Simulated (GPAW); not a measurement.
# Calculated records

Screening of a field by puckered SnTe monolayer. The cell holds 4 atoms: 2 Sn and 2 Te. Cell: a = 4.625 Å, b = 4.525 Å, c = 17.156 Å, α = 90.0°, β = 90.0°, γ = 90.0°. Vacuum lies along c. The calculation used GPAW, PAW setups; slab in vacuum (and 2 further levels or steps) in GPAW 26.7.0, with mode pw, cutoff 400 eV, PBE, k mesh (6, 6), fermi-dirac smearing, smearing width 0.05 eV, nbands 200, dipole on, probe 4.8 Å, vac 7 Å in one of its runs. The work function, both faces (Fermi level placed in the gap by the smearing) is 3.79 eV. The ionisation energy from the upper face (highest filled level on the mesh) is 4.39 eV. The electron affinity from the upper face (lowest empty Kohn-Sham level on the mesh) is 3.13 eV. The dipole along the normal is -4.7e-4 e Å, near the numerical noise. The induced dipole per field is 0.680 e Å per V/Å and the out-of-plane polarisability per area, α/(ε0 A) is 5.88 Å. It took 9 runs, 55 min in all on 1 thread of Arm Neoverse V2, shared host (the runs of this entry). The field induces 0.680 e Å per V/Å, a polarisable thickness α/(ε0 A) of 5.88 Å beside 3.16 Å between the outermost nuclei. A perfect conductor would give the distance between its two image planes; a dielectric of thickness t gives t(1 - 1/ε). The levels nearest the Fermi level on the mesh lie 1.26 eV apart, so the slab is gapped there: the smearing puts the Fermi level inside the gap, and from either face the ionisation energy is the work function plus 0.60 eV. Both are Kohn-Sham levels on the mesh, and semilocal gaps are too small, so the affinity tends to come out too large and the ionisation energy too small. The layer's cell and atoms come from the relaxation; spin-orbit coupling and temperature are left out.

```xyz
4
Lattice="4.6255 0.0000 0.0000 0.0000 4.5250 0.0000 0.0000 0.0000 17.1558" Properties=species:S:1:pos:R:3
Sn    0.1019    0.0000    7.2315
Te    2.2110    2.2625    7.0000
Te    4.5237    0.0000   10.1558
Sn    2.4147    2.2625    9.9243
```

[Logs are printed without paths, hosts, clocks, repeated set-up lines and the standing remarks that a program may print on its own settings, such as how far it seeks lower states.]

[Hosts, paths, dates, database ids (printed as entryN), source tags and the programs' standing remarks are cut or masked in the printed files.]
